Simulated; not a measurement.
# TeWO (2H monolayer (Janus)): G0W0 under other settings

Aim: change settings of a G0W0 run on TeWO (2H monolayer (Janus)) and see what moves.

Main program and level: unnamed code; G0W0 on PBE, plane waves, PAW; PAW set soft_1.

Report form: the programs' logs are mostly left out.

In doubt: GW ran without a cut-off Coulomb interaction for the vacuum (step 4), so the values of those runs are not to be relied on.

**1. Set-up**

The cell holds 3 atoms: 1 W, 1 O and 1 Te. Cell: a = 3.187 Å, b = 3.187 Å, c = 29.300 Å, α = 90.0°, β = 90.0°, γ = 120.0°. Vacuum lies along c.

The structure was relaxed with PBE. The runs that relaxed it are not among those shown. Spin-orbit coupling is left out unless a step names it. The Coulomb interaction is cut off across the vacuum.

**2. The base run: 3×3×1 mesh, 232 empty bands, screening to 54 eV, PAW set soft_1 files**

G0W0 replaces the xc potential by the self-energy, built once from these orbitals. Only a window of levels is corrected, while the sums run over the empty bands that the input names. This step takes PAW set soft_1 files.

input.yaml reads:

```yaml
crystal:
  lattice:
    - [3.1874273731, 0.0, 0.0]
    - [-1.5937136866, 2.7603930778, 0.0]
    - [0.0, 0.0, 29.3]
  atoms:
    - { symbol: W, position: [0.3333333333, 0.6666666667, 0.5153992336] }
    - { symbol: O, position: [0.6666666667, 0.3333333333, 0.5520064464] }
    - { symbol: Te, position: [0.6666666667, 0.3333333333, 0.4479935536] }
  periodic: [true, true, false]
kpoints:
  mp_grid: { grid: [3, 3, 1] }
hamiltonian:
  xc: pbe
  pseudopotentials: { kind: paw, paw: { folder: soft_1 } }
scf:
  occupations: { method: fixed }
gw:
  n_empty_bands: 232
  ecut_chi: 54.0
  qp_bands: [v2, c2]
  qp_kpoints: band_edges
  screening: { model: contour_deformation }
```

Run with:

```sh
$ dft run input.yaml --threads 8 --pin off --max-ram 17510MiB --backend cpu --events-out ev --progress --plain --runs-dir out
```

Wall time 13 s (8 threads of Arm Neoverse V1, shared host); peak memory 1.4 GiB.

Numbers from this step:

- bands summed: 250
- plane waves in the screening matrix: 197
- q-points in the mesh: 9
- G0W0 gap on the mesh: 1.202 eV
- k of the valence top: 0, 0, 0
- k of the conduction bottom: 0, 0.3333, 0
- starting gap on the mesh: 0.7316 eV
- Z at the valence top: 0.7084
- Z at the conduction bottom: 0.7194
- least direct G0W0 gap on the computed points: 2.548 eV

The gap on the mesh goes from 0.73 eV to 1.20 eV, a correction of +0.47 eV. Between the two edge states, bare exchange in place of the xc potential would open the gap by 5.87 eV, and correlation takes back 5.40 eV.

**3. Variant: taller cell**

The cell differs from the one that the last finished run ended in (c 29.300 → 41.300 Å).

input.yaml, the sections that differ from step 2:

```yaml
crystal:
  lattice:
    - [3.1874273731, 0.0, 0.0]
    - [-1.5937136866, 2.7603930778, 0.0]
    - [0.0, 0.0, 41.3]
  atoms:
    - { symbol: W, position: [0.3333333333, 0.6666666667, 0.51092488] }
    - { symbol: O, position: [0.6666666667, 0.3333333333, 0.5368956145] }
    - { symbol: Te, position: [0.6666666667, 0.3333333333, 0.4631043855] }
  periodic: [true, true, false]
gw:
  n_empty_bands: 327
  ecut_chi: 54.0
  qp_bands: [v2, c2]
  qp_kpoints: band_edges
  screening: { model: contour_deformation }
# kpoints, hamiltonian, scf: as in step 2
```

It took 33 s on 8 threads; peak memory 2.3 GiB.

The G0W0 gap on the mesh is 1.202 eV.

Against the base:

```csv
setting,base,variant
empty bands,232,327
cell height (Å),29.3,41.3
```

```csv
quantity,variant,base
starting gap on the mesh,0.732,0.732
G0W0 gap on the mesh,1.202,1.202
least direct G0W0 gap on the computed points,2.549,2.548
Z at the valence top,0.708,0.708
Z at the conduction bottom,0.719,0.719
```

**4. Variant: repeated sheets, Coulomb interaction not cut**

The cell differs from the one that the last finished run ended in (c 41.300 → 27.000 Å).

input.yaml, the sections that differ from step 3:

```yaml
crystal:
  lattice:
    - [3.1874273731, 0.0, 0.0]
    - [-1.5937136866, 2.7603930778, 0.0]
    - [0.0, 0.0, 27.0]
  atoms:
    - { symbol: W, position: [0.3333333333, 0.6666666667, 0.5167110201] }
    - { symbol: O, position: [0.6666666667, 0.3333333333, 0.5564366252] }
    - { symbol: Te, position: [0.6666666667, 0.3333333333, 0.4435633748] }
  periodic: [true, true, true]
gw:
  n_empty_bands: 214
  ecut_chi: 54.0
  qp_bands: [v2, c2]
  qp_kpoints: band_edges
  screening: { model: contour_deformation }
# kpoints, hamiltonian, scf: as in step 3
```

Run time: 8.8 s. Hardware: 8 threads; peak memory 1.2 GiB.

Against the base:

```csv
setting,base,variant
empty bands,232,214
cell height (Å),29.3,27.0
Coulomb cut-off,across the vacuum,none
```

```csv
quantity,variant,base
starting gap on the mesh,0.746,0.732
G0W0 gap on the mesh,1.243,1.202
least direct G0W0 gap on the computed points,2.569,2.548
Z at the valence top,0.708,0.708
Z at the conduction bottom,0.719,0.719
```

**5. Results**

```
base                                         : 1.20 eV, 13 s
taller cell                                  : 1.20 eV, 33 s
repeated sheets, Coulomb interaction not cut : 1.24 eV, 8.8 s
```

What this shows: Taller cell: the gap moves by +0.0001 eV and the time by a factor of 2.6. The variant differs from the base in empty bands and cell height together, so the change can't be laid to one of them. Repeated sheets, Coulomb interaction not cut: the gap moves by +0.04 eV; such settings are too crude to quote. The variant differs from the base in empty bands, cell height and Coulomb cut-off together, so the change can't be laid to one of them. All runs here use a coarse mesh and modest cutoffs; they test settings and are not final values. Mesh or cutoff lie under what a gap needs, so these runs test behaviour and cost; their gaps are not to be quoted. The mesh in the plane is coarse for a sheet; gap and any exciton binding can still move on denser ones. The many-body steps are scalar-relativistic: spin-orbit coupling is not in them.

[Paths, hosts, dates, memory and timing lines, banners, echoed tables and standing remarks are left out of the program output.]

[Logs are printed without paths, hosts, clocks, repeated set-up lines and the standing remarks that a program may print on its own settings, such as how far it seeks lower states.]

[Runs of the session that timed out or met a known fault of the program may be left out.]

[Cells called generated may have been cut or substituted from an entry of the Crystallography Open Database or the Materials Project.]

[Hosts, paths, dates, database ids (printed as entryN), source tags and the programs' standing remarks are cut or masked in the printed files.]
